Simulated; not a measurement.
# Eu (Im-3m): electron–phonon coupling and resistivity, part 3 of 6

Aim: how strongly do electrons couple to phonons in Eu (Im-3m), and what resistivity does that give?

DFT PBE, scalar-relativistic, plane waves, PAW.

So far. Step 3 (Relaxation): The largest force is now zero by symmetry and the largest stress component 0.0070 GPa, small enough for phonons. Step 4 (Lattice stability: q 2×2×2, k 6×6×6): Among the solved wavevectors the lowest mode, translations apart, is 14.2 cm⁻¹, so these are real on this k mesh. The relaxed cell has a = 4.383 Å (conventional setting).

## 5. Electron–phonon run: q 2×2×2, k 6×6×6, scattering 8×8×8

The cheapest meshes give a first estimate and the cost of a run.

Input file input.yaml:

```yaml
crystal:
  lattice:
    - [-2.1916865074, 2.1916865074, 2.1916865074]
    - [2.1916865074, -2.1916865074, 2.1916865074]
    - [2.1916865074, 2.1916865074, -2.1916865074]
  atoms:
    - { symbol: Eu, position: [0.0, 0.0, 0.0], spin: 7.74 }
kpoints:
  mp_grid: { grid: [6, 6, 6] }
hamiltonian:
  xc: pbe
scf:
  occupations: { method: gaussian, width: 0.15 }
output:
  eigenvalues: true
  populations: true
magnetization:
  spin_polarized: true
phonons:
  method: dfpt
  qmesh: [2, 2, 2]
  temperatures: { t_max: 1000, t_step: 50 }
  qpath:
    path:
      - [[0.0, 0.0, 0.0], [0.5, -0.5, 0.5], [0.0, 0.0, 0.5], [0.0, 0.0, 0.0], [0.25, 0.25, 0.25], [0.5, -0.5, 0.5]]
      - [[0.25, 0.25, 0.25], [0.0, 0.0, 0.5]]
    npoints: 10
  electrical_resistivity:
    mesh: [8, 8, 8]
    temperatures: [20.0, 50.0, 80.0, 100.0, 150.0, 200.0, 273.0, 300.0, 400.0, 500.0, 600.0, 800.0]
  electron_occupations: "off"
```

Started as:

```console
dft run input.yaml --threads 4 --pin off --max-ram 10240MiB --backend cpu --events-out ev --progress --plain --runs-dir out
```

Numbers of over 12 decimals in the logs are rounded to 6 here.

What it wrote:

```text
[...]
Crystal: 1 atoms, lattice volume = 42.111 Å³
Basis set: ecut = 420 eV, 791 PW (Γ), exchange–correlation on 54×54×54 points (8 copies of the dense FFT grid, shifted against one another)
Bands: 17, of which v1, the nominal top of the filled ones, is band 9 counted from 1 (8 counted from 0)
Symmetry: 48 space group operations
[...]
k-points: 16 of 216
[...]
Starting moments: Σ|m| = 7.74 μB on 1 of 1 site
[...]
SCF 1 converged in 12 iterations: F = -8766.479393 eV  dr2 = 1.04e-11
[...]
SCF iter   4: F=-8766.479393 eV  HF=-8766.479393 eV  |F-HF|=0.00e0  |Δ(HF+E_count)|=  5.46e-12  Δρ=4.62e-8 (↑4.62e-8 ↓1.70e-8)  dr2=5.97e-13  dr2_m=1.64e-13  M=7.382 μB ∫|m|=7.382 μB  ethr=1.00e-12  ⟨swp⟩=5.0  Hψ=2251  notcnv=0
SCF 2 converged in 4 iterations: F = -8766.479393 eV  dr2 = 5.97e-13
[...]
SCF iter   4: F=-8766.479393 eV  HF=-8766.479393 eV  |F-HF|=5.46e-12  |Δ(HF+E_count)|=  5.46e-12  Δρ=4.28e-8 (↑4.28e-8 ↓1.69e-8)  dr2=5.39e-13  dr2_m=1.36e-13  M=7.382 μB ∫|m|=7.382 μB  ethr=1.00e-12  ⟨swp⟩=1.4  Hψ=1257  notcnv=0
SCF 3 converged in 4 iterations: F = -8766.479393 eV  dr2 = 5.39e-13
[...]
SCF converged after 4 iterations
Magnetization: 7.3821 μB (12.1911 up, 4.8089 down)
Absolute magnetization: 7.3821 μB (∫|ρ↑−ρ↓|, with the PAW one-centre terms)
[...]
Per-site moments (μB) at R_I (Å): [(7.073566, 1.565896)]
Free energy (F): -8766.479393 eV
[...]
Internal energy: -8766.460247 eV  (E = F + TS)
E sigma→0 (E₀):  -8766.469820 eV
Entropy (-TS):   -0.019146 eV (-19.146 meV/atom)
Fermi energy:    9.166906 eV
[...]
--- Band table (eV; the first three rows and the last of 32) ---
  k-point 0 ↑: bands = [... 5 lower, 8.5815, 8.5815, 8.5815, 8.7415, 8.7415, 8.7415, 8.7830, 10.9505, ... 4 higher]
  k-point 1 ↑: bands = [... 5 lower, 8.5758, 8.5889, 8.6028, 8.7075, 8.7103, 8.7288, 8.7572, 10.5448, ... 4 higher]
  k-point 2 ↑: bands = [... 5 lower, 8.5845, 8.5861, 8.6397, 8.6698, 8.6763, 8.7293, 8.7568, 9.8657, ... 4 higher]
  k-point 15 ↓: bands = [... 5 lower, 8.8584, 13.0100, 13.0100, 13.0100, 13.1664, 13.5311, 13.5311, 13.5311, ... 4 higher]
[...]
ASR residual: 1.754e-5 → 0.000e0 eV/Å²; symmetrization residual: 1.304e-11 eV/Å²
  ASR residual per site (eV/Å²): 1.75e-5
  Γ frequencies (cm⁻¹): 0.00 0.00 0.00
--- Phonons (arbitrary-q DFPT): 3 irreducible q on the 2×2×2 mesh ---
[...]
interpolated dispersion: 62 rows × 3 modes
[...]
--- Electrical resistivity: potentials and phonons of a 2×2×2 supercell ---
  scattering by harmonic phonons alone, with no dipole-dipole term; scattering by other electrons, impurities, surfaces and spin disorder is left out, and so is spin–orbit coupling
  the resistivity is that of a variational response, whose dependence on the energy is improved iteratively
  at the Fermi level of each mesh (of a tensor a third of its trace):
           mesh   spin    states/(eV spin)  plasma energy (eV)         λ      λ_tr    ħω_log (meV)
          8×8×8     up              0.6964              1.6197    0.4979    0.5686           3.523
          8×8×8   down              0.7021              2.7079    0.7640    0.5381           2.392
          4×4×4     up              1.0933              1.9172    1.2994    1.7377           2.300
          4×4×4   down              0.6548              2.5044    0.8219    0.5487           2.606
  resistivity on the deck's mesh, µΩ·cm:
     T (K)       trace/3  mesh converged            xx            yy            zz    lowest order   relaxation time
     20.00      1.6055e0              no      1.6055e0      1.6055e0      1.6055e0        2.8123e0          1.6729e0
     50.00      7.3488e0              no      7.3488e0      7.3488e0      7.3488e0        1.0337e1          7.3434e0
     80.00      1.2863e1              no      1.2863e1      1.2863e1      1.2863e1        1.7730e1          1.2799e1
    100.00      1.6404e1              no      1.6404e1      1.6404e1      1.6404e1        2.2609e1          1.6307e1
    150.00      2.5044e1              no      2.5044e1      2.5044e1      2.5044e1        3.4843e1          2.4862e1
    200.00      3.3544e1              no      3.3544e1      3.3544e1      3.3544e1        4.7317e1          3.3267e1
    273.00      4.5739e1              no      4.5739e1      4.5739e1      4.5739e1        6.5722e1          4.5275e1
    300.00      5.0152e1              no      5.0152e1      5.0152e1      5.0152e1        7.2478e1          4.9603e1
    400.00      6.5845e1              no      6.5845e1      6.5845e1      6.5845e1        9.6865e1          6.4873e1
    500.00      8.0418e1              no      8.0418e1      8.0418e1      8.0418e1        1.2008e2          7.8878e1
    600.00      9.3990e1              no      9.3990e1      9.3990e1      9.3990e1        1.4225e2          9.1760e1
    800.00      1.1938e2              no      1.1938e2      1.1938e2      1.1938e2        1.8489e2          1.1567e2
  mean free path at 20 K (of a tensor a third of its trace): 279 nm by what each carries, 119 by the Fermi surface alone
  Hall coefficient in a weak field at 20 K (a third of the trace): 1.017e-9 m³/C (how far it moves between the two finest meshes is not known); by each state's relaxation time: 1.114e-9 m³/C; by a constant relaxation time: 3.787e-10 m³/C
[...]
the resistivity times a path that all electrons share, by the Fermi surface of the deck's mesh alone (a third of the trace): 1.906e-15 Ω·m²
  not converged in the mesh (λ; λ_tr; the resistivity at 20 K by 67.63 %; the resistivity at 50 K by 33.89 %; the resistivity at 80 K by 29.92 %; the resistivity at 100 K by 29.03 %; the resistivity at 150 K by 28.00 %; the resistivity at 200 K by 27.04 %; the resistivity at 273 K by 25.38 %; the resistivity at 300 K by 24.81 %; the resistivity at 400 K by 23.11 %; the resistivity at 500 K by 22.27 %; the resistivity [...]
  vibrations of 8 cells: unjudged by the run; compare a larger repeat
  the changes of the potential over all sites missed a rigid shift's by 0.00 % (the site terms' by 0.02 %)
  between the force constants' wavevectors the phonons are obtained by Fourier interpolation alone: phonons.electron_occupations is off
--- Löwdin populations: 1 site ---
  site symbol       q [e]    m [muB]
     0     Eu     16.9764     7.3713
  spilling = 0.001390 (of n_electrons = 17.000000)
```

Wall time 63 s (4 threads of Arm Neoverse V2, shared host); peak memory 0.85 GiB; 3.4 min of CPU time.

Numbers from this step:

* resistivity at 300 K: 50.15 μΩ cm
* resistivity times mean free path: 19.06, 19.06, 19.06 × 10⁻¹⁶ Ω m² (xx, yy, zz)
* coupling λ by branch: 0.514, 0.0564, 0.0615 (branches by rank of frequency)
* coupling constant λ, spin up: 0.4979
* coupling constant λ, spin down: 0.764
* log mean phonon energy ħω_log, spin up: 3.523 meV
* log mean phonon energy ħω_log, spin down: 2.392 meV
* density of states at the Fermi level, spin up: 0.6964 states/eV a spin and cell
* density of states at the Fermi level, spin down: 0.7021 states/eV a spin and cell
* transport coupling constant λ_tr, spin up: 0.5686, 0.5686, 0.5686 (xx, yy, zz)
* transport coupling constant λ_tr, spin down: 0.5381, 0.5381, 0.5381 (xx, yy, zz)
* Drude plasma energy, spin up: 1.62, 1.62, 1.62 eV (xx, yy, zz)
* Drude plasma energy, spin down: 2.708, 2.708, 2.708 eV (xx, yy, zz)

One curve a spin channel. Table of Eliashberg function α²F by phonon energy:

```csv
phonon energy (meV),α²F up,α²F tr up,α²F down,α²F tr down
0.5,0.00516,0.00139,0.0128,0.00472
1.0,0.0131,0.00388,0.0325,0.0125
1.5,0.0345,0.0137,0.0837,0.0415
2.0,0.0738,0.0531,0.187,0.104
2.5,0.110,0.104,0.269,0.151
3.0,0.143,0.152,0.307,0.180
3.5,0.160,0.182,0.307,0.200
4.0,0.160,0.194,0.297,0.224
4.5,0.158,0.217,0.269,0.243
5.0,0.125,0.182,0.178,0.174
5.5,0.102,0.159,0.0970,0.101
6.0,0.0894,0.138,0.0675,0.0738
6.5,0.102,0.150,0.0730,0.0876
7.0,0.143,0.201,0.106,0.133
7.5,0.141,0.208,0.0817,0.109
8.0,0.124,0.183,0.0540,0.0724
8.5,0.159,0.209,0.0606,0.0814
9.0,0.234,0.295,0.0700,0.0980
9.5,0.254,0.331,0.0500,0.0721
10.0,0.0368,0.0436,0.0117,0.0211
```

Resistivity, by row:

```csv
T (K),ρ_xx (μΩ cm),ρ_yy,ρ_zz,"ρ by Ziman's lowest order, mean","ρ by relaxation times, mean",within 2 % of the coarser mesh
20,1.605,1.605,1.605,2.812,1.673,no
50,7.349,7.349,7.349,10.34,7.343,no
80,12.86,12.86,12.86,17.73,12.8,no
100,16.4,16.4,16.4,22.61,16.31,no
150,25.04,25.04,25.04,34.84,24.86,no
200,33.54,33.54,33.54,47.32,33.27,no
273,45.74,45.74,45.74,65.72,45.27,no
300,50.15,50.15,50.15,72.48,49.6,no
400,65.85,65.85,65.85,96.87,64.87,no
500,80.42,80.42,80.42,120.1,78.88,no
600,93.99,93.99,93.99,142.3,91.76,no
800,119.4,119.4,119.4,184.9,115.7,no
```

By its own test the run is not converged in the mesh. λ = 0.631 and 50.1 μΩ cm at 300 K. The run's own test puts 25 % between its two finest meshes on the component of the resistivity at 300 K that moves most, so it is not converged. By the run's own test λ of one spin channel moves by 161 % between its two finest scattering meshes.

## 6. Coupling and resistivity: q 2×2×2, k 8×8×8, scattering 12×12×12

The next rung changes the k mesh of the density and its response; the scattering mesh, which samples the Fermi surface.

input.yaml, as its differences from that of step 5:

```diff
@@ -8,3 +8,3 @@
 kpoints:
-  mp_grid: { grid: [6, 6, 6] }
+  mp_grid: { grid: [8, 8, 8] }
 hamiltonian:
@@ -28,4 +28,3 @@
   electrical_resistivity:
-    mesh: [8, 8, 8]
+    mesh: [12, 12, 12]
     temperatures: [20.0, 50.0, 80.0, 100.0, 150.0, 200.0, 273.0, 300.0, 400.0, 500.0, 600.0, 800.0]
-  electron_occupations: "off"
```

What it wrote:

```text
[...]
Crystal: 1 atoms, lattice volume = 42.111 Å³
Basis set: ecut = 420 eV, 791 PW (Γ), exchange–correlation on 54×54×54 points (8 copies of the dense FFT grid, shifted against one another)
Bands: 17, of which v1, the nominal top of the filled ones, is band 9 counted from 1 (8 counted from 0)
Symmetry: 48 space group operations
[...]
k-points: 29 of 512
[...]
Starting moments: Σ|m| = 7.74 μB on 1 of 1 site
[...]
SCF 1 converged in 11 iterations: F = -8766.478210 eV  dr2 = 6.24e-9
[...]
SCF iter   6: F=-8766.478210 eV  HF=-8766.478210 eV  |F-HF|=0.00e0  |Δ(HF+E_count)|=    0.00e0  Δρ=4.90e-8 (↑4.90e-8 ↓1.42e-8)  dr2=1.13e-12  dr2_m=3.05e-13  M=7.252 μB ∫|m|=7.252 μB  ethr=1.00e-12  ⟨swp⟩=4.6  Hψ=3799  notcnv=0
SCF 2 converged in 6 iterations: F = -8766.478210 eV  dr2 = 1.13e-12
[...]
SCF iter   6: F=-8766.478210 eV  HF=-8766.478210 eV  |F-HF|=1.82e-12  |Δ(HF+E_count)|=    0.00e0  Δρ=5.03e-8 (↑5.03e-8 ↓1.44e-8)  dr2=1.20e-12  dr2_m=3.19e-13  M=7.252 μB ∫|m|=7.252 μB  ethr=1.00e-12  ⟨swp⟩=1.0  Hψ=2204  notcnv=0
SCF 3 converged in 6 iterations: F = -8766.478210 eV  dr2 = 1.20e-12
[...]
SCF converged after 6 iterations
Magnetization: 7.2518 μB (12.1259 up, 4.8741 down)
Absolute magnetization: 7.2518 μB (∫|ρ↑−ρ↓|, with the PAW one-centre terms)
[...]
Per-site moments (μB) at R_I (Å): [(7.007823, 1.565896)]
Free energy (F): -8766.478210 eV
[...]
Internal energy: -8766.464465 eV  (E = F + TS)
E sigma→0 (E₀):  -8766.471338 eV
Entropy (-TS):   -0.013746 eV (-13.746 meV/atom)
Fermi energy:    9.133204 eV
[...]
--- Band table (eV; the first three rows and the last of 58) ---
  k-point 0 ↑: bands = [... 5 lower, 8.5757, 8.5757, 8.5757, 8.7341, 8.7341, 8.7341, 8.7744, 10.9712, ... 4 higher]
  k-point 1 ↑: bands = [... 5 lower, 8.5727, 8.5806, 8.5876, 8.7152, 8.7178, 8.7258, 8.7529, 10.7272, ... 4 higher]
  k-point 2 ↑: bands = [... 5 lower, 8.5713, 8.5850, 8.6252, 8.6617, 8.6793, 8.7174, 8.7481, 10.2152, ... 4 higher]
  k-point 28 ↓: bands = [... 5 lower, 8.7936, 12.9819, 12.9819, 12.9819, 13.1492, 13.5150, 13.5150, 13.5150, ... 4 higher]
[...]
ASR residual: 3.276e-5 → 0.000e0 eV/Å²; symmetrization residual: 6.714e-12 eV/Å²
  ASR residual per site (eV/Å²): 3.28e-5
  Γ frequencies (cm⁻¹): 0.00 0.00 0.00
--- Phonons (arbitrary-q DFPT): 3 irreducible q on the 2×2×2 mesh ---
[...]
interpolated dispersion: 62 rows × 3 modes
[...]
--- Electrical resistivity: potentials and phonons of a 2×2×2 supercell ---
[...]
at the Fermi level of each mesh (of a tensor a third of its trace):
[...]
12×12×12     up              0.5160              1.4625    0.2546    0.2951           4.531
       12×12×12   down              0.7356              2.7120    0.6095    0.4551           3.240
          6×6×6     up              0.6721              1.5834    0.3744    0.4463           4.392
          6×6×6   down              0.6455              2.6680    0.6673    0.5600           2.579
          3×3×3     up              1.7438              2.4880    1.1618    1.0666           3.567
          3×3×3   down              0.3756              1.6027    0.5241    0.6959           2.674
  resistivity on the deck's mesh, µΩ·cm:
[...]
20.00      1.0632e0              no      1.0632e0      1.0632e0      1.0632e0        1.8911e0          1.0916e0
     50.00      5.6456e0              no      5.6456e0      5.6456e0      5.6456e0        7.6046e0          5.4270e0
     80.00      1.0033e1              no      1.0033e1      1.0033e1      1.0033e1        1.3081e1          9.5915e0
    100.00      1.2837e1              no      1.2837e1      1.2837e1      1.2837e1        1.6641e1          1.2260e1
    150.00      1.9662e1              no      1.9662e1      1.9662e1      1.9662e1        2.5462e1          1.8771e1
    200.00      2.6352e1              no      2.6352e1      2.6352e1      2.6352e1        3.4390e1          2.5168e1
    273.00      3.5943e1              no      3.5943e1      3.5943e1      3.5943e1        4.7874e1          3.4360e1
    300.00      3.9432e1              no      3.9432e1      3.9432e1      3.9432e1        5.2993e1          3.7708e1
    400.00      5.2021e1              no      5.2021e1      5.2021e1      5.2021e1        7.2284e1          4.9794e1
    500.00      6.3982e1              no      6.3982e1      6.3982e1      6.3982e1        9.1584e1          6.1273e1
    600.00      7.5361e1              no      7.5361e1      7.5361e1      7.5361e1        1.1059e2          7.2173e1
    800.00      9.7072e1              no      9.7073e1      9.7072e1      9.7072e1        1.4784e2          9.2892e1
[...]
vibrations of 8 cells: unjudged by the run; compare a larger repeat
[...]
--- Löwdin populations: 1 site ---
  site symbol       q [e]    m [muB]
     0     Eu     16.9769     7.2427
  spilling = 0.001356 (of n_electrons = 17.000000)
```

Elapsed: 1.8 min, on 4 threads; peak memory 2.4 GiB; 6 min of CPU time.

This step gave:

* magnetization: 7.252 μB
* absolute magnetization: 7.252 μB
* site moments: 7.008 μB
* zero point energy: 0.01048 eV/cell
* highest frequency, solved or plainly interpolated: 85.51 cm⁻¹
* Debye temperature (second moment): 111 K
* resistivity at 300 K: 39.43 μΩ cm
* resistivity times mean free path: 20, 20, 20 × 10⁻¹⁶ Ω m² (xx, yy, zz)
* coupling λ by branch: 0.377, 0.0443, 0.042 (branches by rank of frequency)
* coupling constant λ, spin up: 0.2546
* coupling constant λ, spin down: 0.6095
* log mean phonon energy ħω_log, spin up: 4.531 meV
* log mean phonon energy ħω_log, spin down: 3.24 meV
* density of states at the Fermi level, spin up: 0.516 states/eV a spin and cell
* density of states at the Fermi level, spin down: 0.7356 states/eV a spin and cell
* transport coupling constant λ_tr, spin up: 0.2951, 0.2951, 0.2951 (xx, yy, zz)

Phonon-limited, linearised Boltzmann equation on a 12x12x12 mesh. The resistivity, along x by temperature:

```csv
temperature (K),"resistivity, along x (μΩ cm)"
20,1.06
50,5.65
80,10.0
100,12.8
150,19.7
200,26.4
273,35.9
300,39.4
400,52.0
500,64.0
600,75.4
800,97.1
```

By its own test the run is not converged in the mesh. λ = 0.463 and 39.4 μΩ cm at 300 K, against 0.631 and 50.1 in the run with q 2×2×2, k 6×6×6, scattering 8×8×8 (-26.7 % and -21.4 %). By the run's own test λ of one spin channel moves by 47 % between its two finest scattering meshes.

(Continued in part 4 of 6.)

[Logs are printed without paths, hosts, clocks, repeated set-up lines and the standing remarks that a program may print on its own settings, such as how far it seeks lower states.]

[Hosts, paths, dates, database ids (printed as entryN), source tags and the programs' standing remarks are cut or masked in the printed files.]
